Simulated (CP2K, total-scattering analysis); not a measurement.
# CaF2: S(Q) and G(r) from molecular dynamics

The model: ab initio molecular dynamics with CP2K (PBE-D3(BJ), Gaussian and plane waves, DZVP-MOLOPT-SR basis, GTH potentials, 400 Ry, CSVR thermostat, no spin, fixed volume). The average runs over 1.17 ps of 72 atoms, so shells between rare elements are rough. Mean temperature 298 K, largest m.s.d. 0.29 Å², energy drift -2 meV an atom (last third less first, no steady trend); the first quarter of the run is discarded. Preparation: a classical melt of ZrO2 with the elements renamed and the cell rescaled, then 0.2 ps at 2010 K with a cheaper basis (mean temperature of the first stage 2069 K), too short to forget the start in full. So short a stretch relaxes bonds and nearest shells but still remembers its start. The density is set to 2.520 g/cm³. Composition: Ca 33.3, F 66.7 atom %. Production: 146 frames 0.008 ps apart at 300 K, fixed volume.

The totals are in Faber–Ziman form. Below 4 Å⁻¹ the partials are summed on the cell's own reciprocal vectors (from 0.59 Å⁻¹) and folded with a Gaussian of σ = 0.13 Å⁻¹; above it they are transforms of g(r) out to 7.3 Å, tapered over the last 40 %. The fold lowers sharp peaks, and with so few vectors their positions are good to about 0.1 Å⁻¹. X-rays take neutral-atom form factors, neutrons coherent lengths (Ca 4.7, F 5.654 fm). G(r) = 4πrρ₀[g(r) − 1] carries the resolution of a Lorch-windowed transform up to 20 Å⁻¹. The patterns are simulated, not measured. The cell is small: beyond half the box only the part of each shell inside it is counted, and low-Q values rest on few vectors.

Q: What peaks of S(Q) and neighbour shells come out?

Density 2.520 g/cm³, ρ₀ = 0.0583 Å⁻³. Mean square displacements over the run: Ca 0.22, F 0.29 Å²; the sample is rigid on the time of the run.

Maxima of S(Q), Q in Å⁻¹ (height): X-ray: 1.78 (0.93), 3.42 (1.58), 5.72 (1.14), 8.81 (1.13), 11.77 (1.06); neutron: 3.07 (1.38), 6.19 (1.13), 8.78 (1.11), 11.59 (1.05). Weak or low-Q maxima rest on few vectors and may or may not be a real pre-peak: neutron 1.69 (0.40).

```
Q (Å⁻¹)  X-ray  neutron
   0.60  -0.07     0.07
   0.85  -0.01     0.11
   1.10   0.08     0.17
   1.35   0.20     0.22
   1.60   0.69     0.38
   1.85   0.87     0.35
   2.10   0.45     0.44
   2.35   0.49     0.95
   2.60   0.77     1.22
   2.85   1.14     1.28
   3.10   1.45     1.37
   3.35   1.56     1.28
   3.60   1.41     1.12
   3.85   1.12     0.94
   4.10   0.84     0.90
   4.35   0.68     0.88
   4.60   0.65     0.85
   4.85   0.74     0.84
   5.10   0.92     0.89
   5.35   1.07     0.99
   5.60   1.14     1.07
   5.85   1.14     1.11
   6.10   1.14     1.12
   6.35   1.13     1.12
   6.60   1.08     1.07
   6.85   0.99     0.99
   7.10   0.90     0.93
   7.35   0.86     0.89
   7.60   0.87     0.89
   7.85   0.91     0.91
   8.10   0.97     0.97
   8.35   1.05     1.04
   8.60   1.11     1.10
   8.85   1.13     1.11
   9.10   1.09     1.08
   9.35   1.03     1.03
   9.60   0.96     0.98
   9.85   0.92     0.94
```

Maxima of G(r), r in Å (Å⁻²): X-ray: 2.32 (3.08), 3.86 (0.70), 5.97 (0.13); neutron: 2.32 (2.33), 2.98 (0.39), 4.72 (0.23), 6.00 (0.42).

| pair | first peak (Å) | g there | first minimum (Å) | g there | neighbours | X-ray weight (f = Z) | neutron weight |
| --- | --- | --- | --- | --- | --- | --- | --- |
| Ca–F | 2.29 | 7.6 | 3.08 | 0.22 | 6.4 F per Ca, 3.2 Ca per F | 0.50 | 0.41 |
| F–F | 3.01 | 2.3 | 4.04 | 0.81 | 10.8 | 0.22 | 0.50 |
| Ca–Ca | 3.74 | 3.0 | 5.16 | 0.46 | 11.2 | 0.28 | 0.09 |

Bonded neighbours (only these pairs count: cutoffs Ca–F 3.08 Å): Ca: 5 3.1 %, 6 52 %, 7 42 %, 8 2.2 %; F: 2 5.6 %, 3 67 %, 4 27 %. F–Ca–F peak at 76° and Ca–F–Ca peak at 104°. These counts come from 15 frames.

Unlike atoms are nearest: the pair functions peak at 2.29 Å (Ca–F) and 3.01 Å (F–F). The ratio of these peaks, 1.31 (±0.04), compares with 1.73 for a triangle, 1.63 for a tetrahedron and 1.41 for an octahedron, and Ca has 6.4 anions. The weights that differ most between the probes (X-ray, neutron): F–F 0.22 and 0.50, Ca–Ca 0.28 and 0.09 and Ca–F 0.50 and 0.41.

Wall times in the study that this comes from, which may hold more runs than are used here (CP2K, dynamics, PBE-D3(BJ), CaF2, 72 atoms), all on 4 MPI ranks of Arm Neoverse V1, shared host:

| basis | wall time |
| --- | --- |
| SZV | 14 min |
| DZVP | 2.1 h |

[Logs are printed without paths, hosts, clocks, repeated set-up lines and the standing remarks that a program may print on its own settings, such as how far it seeks lower states.]
